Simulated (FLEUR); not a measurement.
## Magnetic state of NiO from several starts

A self-consistent run ends on one state, which hangs on the start. Several orders of NiO are started in FLEUR and their energies compared.

Calculated with FLEUR MaX-R8.1; LDA (VWN) with U = 6.9 eV, J = 0.9 eV on Ni d; all-electron FLAPW, Dirac cores, scalar-relativistic bands.

### Step 1. Starting point

It takes space group Fm-3m (No. 225, cubic). Conventional cell: a = 4.172 Å, b = 4.172 Å, c = 4.172 Å, α = 90.00°, β = 90.00°, γ = 90.00°. Nearest to Ni lie 6 O at 2.09 Å. Nearest to O lie 6 Ni at 2.09 Å. Farther neighbours and most contacts between anions are not listed.

Structure file:

```cif
data_structure
_symmetry_space_group_name_H-M 'Fm-3m'
_symmetry_Int_Tables_number 225
_cell_length_a 4.1718
_cell_length_b 4.1718
_cell_length_c 4.1718
_cell_angle_alpha 90.000
_cell_angle_beta 90.000
_cell_angle_gamma 90.000
_cell_volume 72.61
loop_
_atom_site_label
_atom_site_type_symbol
_atom_site_symmetry_multiplicity
_atom_site_Wyckoff_symbol
_atom_site_fract_x
_atom_site_fract_y
_atom_site_fract_z
_atom_site_occupancy
Ni1 Ni 4 a 0.00000 0.00000 0.00000 1
O1 O 4 b 0.50000 0.00000 0.00000 1
```

### Step 2. Start 1: ferro +

The parallel start comes first: it shows whether parallel moments hold. A Hubbard U acts on the open shell, since semilocal functionals spread its electrons too much.

inpgen writes inp.xml from crystal.txt; cutoffs, mixing, functional, smearing and local orbitals are then set in the file. The k list default-1 (kpts.xml, not shown) is a Γ-centred 8×8×8 mesh; where the ranks do not divide the number of points, some are split in two of half the weight.

File inp.xml:

```
<?xml version="1.0" encoding="UTF-8" standalone="no"?>
<fleurInput fleurInputVersion="0.39">
   <comment>
      NiO
   </comment>
   <calculationSetup>
      <cutoffs Kmax="4.32" Gmax="13.0" GmaxXC="13.0" numbands="0"/>
      <scfLoop itmax="130" minDistance="0.0001" maxIterBroyd="15" imix="Anderson" alpha="0.05" precondParam="0.0" spinf="2.0" sdNocoIR="T"/>
      <coreElectrons ctail="T" frcor="F" kcrel="1" coretail_lmax="0"/>
      <xcFunctional name="vwn" relativisticCorrections="F"/>
      <magnetism jspins="2"/>
      <soc l_soc="F" theta="0.0" phi="0.0" spav="F"/>
      <expertModes spex="0" secvar="F"/>
      <geometryOptimization l_f="F" forcealpha="1.0" forcemix="BFGS" epsdisp="0.00001" epsforce="0.00001"/>
      <ldaU l_linMix="F" mixParam="0.05" spinf="1.0"/>
   </calculationSetup>
   <cell>
      <bzIntegration valenceElectrons="24.0" mode="hist" fermiSmearingEnergy="0.00183747">
         <kPointListSelection listName="default-1"/>
         <xi:include xmlns:xi="http://www.w3.org/2001/XInclude" href="kpts.xml"> </xi:include>
      </bzIntegration>
      <xi:include xmlns:xi="http://www.w3.org/2001/XInclude" href="sym.xml"> </xi:include>
      <bulkLattice scale="1.0">
         <bravaisMatrix>
            <row-1>    0.0000000000000000     3.9417828250996005     3.9417828250996005</row-1>
            <row-2>    3.9417828250996005     0.0000000000000000     3.9417828250996005</row-2>
            <row-3>    3.9417828250996005     3.9417828250996005     0.0000000000000000</row-3>
         </bravaisMatrix>
      </bulkLattice>
   </cell>
   <atomSpecies>
      <species name="Nickel (Ni2.000" element="Ni" atomicNumber="28">
         <mtSphere radius="2.46" gridPoints="813" logIncrement="0.015"/>
         <atomicCutoffs lmax="10" lnonsphr="8"/>
         <electronConfig flipSpins="F">
            <coreConfig>(1s1/2) (2s1/2) (2p1/2) (2p3/2)</coreConfig>
            <valenceConfig>(3s1/2) (3p1/2) (3p3/2) (4s1/2) (3d3/2) (3d5/2)</valenceConfig>
            <stateOccupation state="(3d3/2)" spinUp="2.0" spinDown="1.2"/>
            <stateOccupation state="(3d5/2)" spinUp="3.0" spinDown="1.8"/>
         </electronConfig>
         <energyParameters s="4" p="4" d="3" f="4"/>
         <ldaU l="2" U="6.9" J="0.9" l_amf="F"/>
         <lo type="SCLO" l="0" n="3" eDeriv="0"/>
         <lo type="SCLO" l="1" n="3" eDeriv="0"/>
      </species>
      <species name="Oxygen (O)" element="O" atomicNumber="8">
         <mtSphere radius="1.39" gridPoints="461" logIncrement="0.023"/>
         <atomicCutoffs lmax="6" lnonsphr="4"/>
         <electronConfig flipSpins="F">
            <coreConfig>(1s1/2)</coreConfig>
            <valenceConfig>(2s1/2) (2p1/2) (2p3/2)</valenceConfig>
            <stateOccupation state="(2p1/2)" spinUp="0.666667" spinDown="0.666667"/>
            <stateOccupation state="(2p3/2)" spinUp="1.333333" spinDown="1.333333"/>
         </electronConfig>
         <energyParameters s="2" p="2" d="3" f="4"/>
      </species>
   </atomSpecies>
   <atomGroups>
      <atomGroup species="Nickel (Ni2.000">
         <relPos label="                   1">.0000000000 .0000000000 .0000000000</relPos>
         <force calculate="T" relaxXYZ="TTT"/>
      </atomGroup>
      <atomGroup species="Oxygen (O)">
         <relPos label="                   2">1.000/2.000 1.000/2.000 1.000/2.000</relPos>
         <force calculate="T" relaxXYZ="TTT"/>
      </atomGroup>
   </atomGroups>
   <output dos="F" band="F" slice="F">
      <bandDOS minEnergy="-.5*Htr" maxEnergy="0.5*Htr" sigma="0.015" storeEVData="T"/>
      <plotting iplot="0" polar="F">
         <plot TwoD="T" vec1="  1.0  0.0  0.0" vec2="  0.0  1.0  0.0" vec3="  0.0  0.0  1.0" zero="  0.0  0.0  0.0" file="plot"/>
      </plotting>
      <moessbauerParams electricFieldGradient="F" isomerShift="T" coreHyperfine="T" valenceHyperfine="T"/>
   </output>
</fleurInput>
```

File crystal.txt:

```
NiO
&input film=F cartesian=F /
0.00000000000  2.08590164140  2.08590164140
2.08590164140  0.00000000000  2.08590164140
2.08590164140  2.08590164140  0.00000000000
1.8897261246
1.0 1.0 1.0

2
28 0.00000000000  0.00000000000  0.00000000000 : 2.000
8 0.50000000000  0.50000000000  0.50000000000

&kpt div1=8 div2=8 div3=8 gamma=T /
```

Launch:

```sh
$ OMP_NUM_THREADS=1 inpgen -f crystal.txt > inpgen.log  # inp.xml is then edited as shown
$ OMP_NUM_THREADS=1 mpirun -n 4 fleur_MPI > fleur.log
```

What it wrote:

```text
Welcome to FLEUR        (www.flapw.de)
      MaX-Release 8.1          (www.max-centre.eu)

 ========== k-point set info ==========
 Selected k-point list: default-1
 k-point list type: mesh
 0 x 0 x 0
 Number of k points: 32

 ------------Calculation Setup---------------------------
 Number of MPI-tasks      :            4
 Number of PE/node        :            4
 Number of OMP-threads    :            1
 k-points in parallel     :            4
 pe's per k-point         :            1
 No of k-point loops      :            8
 Eigenvalue solver        :       lapack
 Number of basis functions:          188
 Approximate size of matrices (H+S) per k-point:         0.001 GB
 --------------------------------------------------------
 no density matrix found ... skipping LDA+U
 [... lines of the core solver left out ...]
 Reset of history
 Iteration:     1   Distance:      29.47572035 me/bohr^3
 [... lines of the core solver left out ...]
 Iteration:     2   Distance:      38.96479815 me/bohr^3
 [... lines of the core solver left out ...]
 Iteration:     3   Distance:      36.24110603 me/bohr^3
 [... lines of the core solver left out ...]
 Iteration:     4   Distance:      20.37294190 me/bohr^3
 [... lines of the core solver left out ...]
 Iteration:     5   Distance:      12.01121767 me/bohr^3
 [... lines of the core solver left out ...]
 Iteration:     6   Distance:       8.89019317 me/bohr^3
 [... lines of the core solver left out ...]
 Iteration:     7   Distance:       1.68661314 me/bohr^3
 [... lines of the core solver left out ...]
 Iteration:     8   Distance:       1.08952953 me/bohr^3
 [... lines of the core solver left out ...]
 Iteration:     9   Distance:       0.22949139 me/bohr^3
 [... lines of the core solver left out ...]
 Iteration:    10   Distance:       0.25039722 me/bohr^3
 [... lines of the core solver left out ...]
 Iteration:    11   Distance:       0.06382615 me/bohr^3
 [... lines of the core solver left out ...]
[... rest left out ...]

--- out.xml (last complete iteration) ---
<iteration numberForCurrentRun="   18" overallNumber="   18">
         <energyParameters units="Htr">
            <atomicEP atomType="1" spin="1" branch="4s" branchLowest="-3.51" branchHighest="1.28" value="0.1763525187"/>
            <atomicEP atomType="1" spin="1" branch="4p" branchLowest="-2.07" branchHighest="1.82" value="0.3258494848"/>
            <atomicEP atomType="1" spin="1" branch="3d" branchLowest="-9.99" branchHighest="0.26" value="0.1934986517"/>
            <atomicEP atomType="1" spin="1" branch="4f" branchLowest="-9.99" branchHighest="3.19" value="0.6519187497"/>
            <loAtomicEP atomType="1" spin="1" branch="3s" branchLowest="-35.42" branchHighest="-3.51" value="-3.5152899409"/>
            <loAtomicEP atomType="1" spin="1" branch="3p" branchLowest="-30.43" branchHighest="-2.07" value="-2.0753384056"/>
            <atomicEP atomType="2" spin="1" branch="2s" branchLowest="-18.16" branchHighest="0.98" value="-0.4386900581"/>
            <atomicEP atomType="2" spin="1" branch="2p" branchLowest="-9.99" branchHighest="1.30" value="-0.0141737672"/>
            <atomicEP atomType="2" spin="1" branch="3d" branchLowest="-9.99" branchHighest="6.22" value="0.2541298894"/>
            <atomicEP atomType="2" spin="1" branch="4f" branchLowest="-9.99" branchHighest="10.79" value="0.4141663010"/>
            <atomicEP atomType="1" spin="2" branch="4s" branchLowest="-3.44" branchHighest="1.31" value="0.1837661336"/>
            <atomicEP atomType="1" spin="2" branch="4p" branchLowest="-1.99" branchHighest="1.86" value="0.3301644627"/>
            <atomicEP atomType="1" spin="2" branch="3d" branchLowest="-9.99" branchHighest="0.33" value="0.2531029154"/>
            <atomicEP atomType="1" spin="2" branch="4f" branchLowest="-9.99" branchHighest="3.23" value="0.6541113876"/>
            <loAtomicEP atomType="1" spin="2" branch="3s" branchLowest="-35.38" branchHighest="-3.44" value="-3.4385884353"/>
            <loAtomicEP atomType="1" spin="2" branch="3p" branchLowest="-30.40" branchHighest="-1.99" value="-2.0009785974"/>
            <atomicEP atomType="2" spin="2" branch="2s" branchLowest="-18.15" branchHighest="1.00" value="-0.4254411449"/>
            <atomicEP atomType="2" spin="2" branch="2p" branchLowest="-9.99" branchHighest="1.32" value="-0.0035642060"/>
            <atomicEP atomType="2" spin="2" branch="3d" branchLowest="-9.99" branchHighest="6.24" value="0.2624095966"/>
            <atomicEP atomType="2" spin="2" branch="4f" branchLowest="-9.99" branchHighest="10.81" value="0.4224381246"/>
         </energyParameters>
         <bandgap value="2.1957344315" units="eV"/>
         <sumValenceSingleParticleEnergies value="-18.0890016374" units="Htr"/>
         <FermiEnergy value="0.2750901837" units="Htr"/>
         <valenceDensity>
            <mtCharges spin="1">
               <mtCharge atomType="1" total="9.5627051" s="1.2057745" p="3.2617019" d="5.0120712" f="0.0580876"/>
               <mtCharge atomType="2" total="2.3097159" s="0.6897440" p="1.6158021" d="0.0036001" f="0.0004743"/>
            </mtCharges>
            <mtCharges spin="2">
               <mtCharge atomType="1" total="7.7890381" s="1.1935969" p="3.2466334" d="3.2719868" f="0.0544916"/>
               <mtCharge atomType="2" total="2.1218450" s="0.6693497" p="1.4501053" d="0.0019877" f="0.0003357"/>
            </mtCharges>
            <spinDependentCharge spin="1" total="13.0000000" interstitial="1.1275791" mtSpheres="11.8724209"/>
            <spinDependentCharge spin="2" total="11.0000000" interstitial="1.0891169" mtSpheres="9.9108831"/>
            <totalCharge value="24.0000000000"/>
         </valenceDensity>
         <allElectronCharges>
            <spinDependentCharge spin="1" total="19.0000040" interstitial="1.1275796" mtSpheres="17.8724243"/>
            <spinDependentCharge spin="2" total="16.9999960" interstitial="1.0891174" mtSpheres="15.9108786"/>
            <totalCharge value="35.9999999992"/>
         </allElectronCharges>
         <magneticMomentsInMTSpheres units="muBohr">
            <globalMagMoment atomType="1" vec="0.00000   0.00000   1.77367"/>
            <localMagMoment atomType="1" vec="0.00000   0.00000   1.77367"/>
            <globalMagMoment atomType="2" vec="0.00000   0.00000   0.18787"/>
            <localMagMoment atomType="2" vec="0.00000   0.00000   0.18787"/>
         </magneticMomentsInMTSpheres>
         <moessbauerParams unitsHFF="kG" unitsIS="e/bohr^3" unitsEFG="Htr/bohr^2">
            <coreHyperfineField atomType="1" hffTotal="-508.01460" isTotal="19327.07661">
               <shell n="1" l="0" hff="-21.99209" isomerShift="17620.68509"/>
               <shell n="2" l="0" hff="-487.95111" isomerShift="1695.37449"/>
               <shell n="2" l="1" hff="1.92860" isomerShift="11.01704"/>
            </coreHyperfineField>
            <coreHyperfineField atomType="2" hffTotal="-28.82576" isTotal="300.56175">
               <shell n="1" l="0" hff="-28.82576" isomerShift="300.56175"/>
            </coreHyperfineField>
            <isomerShift atomType="1" nucleusRadius="0.0000918" averageDensity="19582.31815"/>
            <isomerShift atomType="2" nucleusRadius="0.0000595" averageDensity="315.44412"/>
         </moessbauerParams>
         <totalEnergy value="    -1593.1273250188" units="Htr">
            <sumOfEigenvalues value="     -908.7721095319">
               <coreElectrons value="-890.6831078945"/>
               <valenceElectrons value="-18.0890016374"/>
            </sumOfEigenvalues>
            <densityCoulombPotentialIntegral value="-2432.6140267789"/>
            <densityEffectivePotentialIntegral value="-2524.1899572663"/>
            <chargeDenXCDenIntegral value="-69.2064539292"/>
            <FockExchangeEnergyValence value="0.0000000000"/>
            <FockExchangeEnergyCore value="0.0000000000"/>
            <atomTypeDependentContributions atomType="1">
               <electronNucleiInteractionDifferentMTs value="1824.3590441280"/>
               <MadelungTerm value="-8.5130418833"/>
            </atomTypeDependentContributions>
            <atomTypeDependentContributions atomType="2">
               <electronNucleiInteractionDifferentMTs value="85.7908501183"/>
               <MadelungTerm value="-5.2583758064"/>
            </atomTypeDependentContributions>
            <dftUCorrection value="-0.8896065013"/>
            <tkbTimesEntropy value="0.0000000000"/>
            <freeEnergy value="-1593.1273250188"/>
            <extrapolationTo0K value="-1593.1273250188"/>
         </totalEnergy>
         <ldaUDensityMatrix>
            <densityMatrixFor spin="1" atomType="1" uIndex="1" l="2" U="6.90000000" J="0.90000000">
               (+1.00755,+0.00000) (+0.00000,+0.00000) (+0.00000,+0.00000) (+0.00000,+0.00000) (+0.02568,+0.00000)
               (+0.00000,+0.00000) (+0.98187,+0.00000) (+0.00000,+0.00000) (+0.00000,+0.00000) (+0.00000,+0.00000)
               (+0.00000,+0.00000) (+0.00000,+0.00000) (+1.03323,+0.00000) (+0.00000,+0.00000) (+0.00000,+0.00000)
               (+0.00000,+0.00000) (+0.00000,+0.00000) (+0.00000,+0.00000) (+0.98187,+0.00000) (+0.00000,+0.00000)
               (+0.02568,+0.00000) (+0.00000,+0.00000) (+0.00000,+0.00000) (+0.00000,+0.00000) (+1.00755,+0.00000)
            </densityMatrixFor>
            <densityMatrixFor spin="2" atomType="1" uIndex="1" l="2" U="6.90000000" J="0.90000000">
               (+0.57347,+0.00000) (+0.00000,+0.00000) (+0.00000,+0.00000) (+0.00000,+0.00000) (-0.40465,+0.00000)
               (+0.00000,+0.00000) (+0.97812,+0.00000) (+0.00000,+0.00000) (+0.00000,+0.00000) (+0.00000,+0.00000)
               (+0.00000,+0.00000) (+0.00000,+0.00000) (+0.16882,+0.00000) (+0.00000,+0.00000) (+0.00000,+0.00000)
               (+0.00000,+0.00000) (+0.00000,+0.00000) (+0.00000,+0.00000) (+0.97812,+0.00000) (+0.00000,+0.00000)
               (-0.40465,+0.00000) (+0.00000,+0.00000) (+0.00000,+0.00000) (+0.00000,+0.00000) (+0.57347,+0.00000)
            </densityMatrixFor>
         </ldaUDensityMatrix>
         <ldaUDensityMatrixConvergence>
            <distance spin="1" distance="0.000000"/>
            <distance spin="2" distance="0.000002"/>
         </ldaUDensityMatrixConvergence>
         <densityConvergence units="me/bohr^3">
            <chargeDensity spin="1" distance="0.0000528231"/>
            <chargeDensity spin="2" distance="0.0000236951"/>
            <overallChargeDensity distance="0.0000637939"/>
            <spinDensity distance="0.0000513208"/>
         </densityConvergence>
      </iteration>
```

Run time: 7.9 s. Hardware: 4 MPI ranks of Arm Neoverse V2, shared host; peak memory 0.19 GiB.

Numbers from this step:

```yaml
free_energy: -43351.2030 eV
program_s_band_gap_on_this_mesh_in_a_metal_only_a_level_spacing: 2.196 eV
magnetization: 2 μB
final_state: ferromagnetic
largest_moment: 1.774 μB
```

After 18 cycles the largest moment stands at 1.77 μB.

[end of part 1 of 2]

[Logs and program files are shortened in this print: banners, set-up blocks, solver, clock and traceback lines can be left out without a mark of their own.]

[Logs are printed without paths, hosts, clocks, repeated set-up lines and the standing remarks that a program may print on its own settings, such as how far it seeks lower states.]

[Hosts, paths, dates, database ids (printed as entryN), source tags and the programs' standing remarks are cut or masked in the printed files.]

[Where a cell is said to come from a database of computed structures, the database is the Materials Project.]
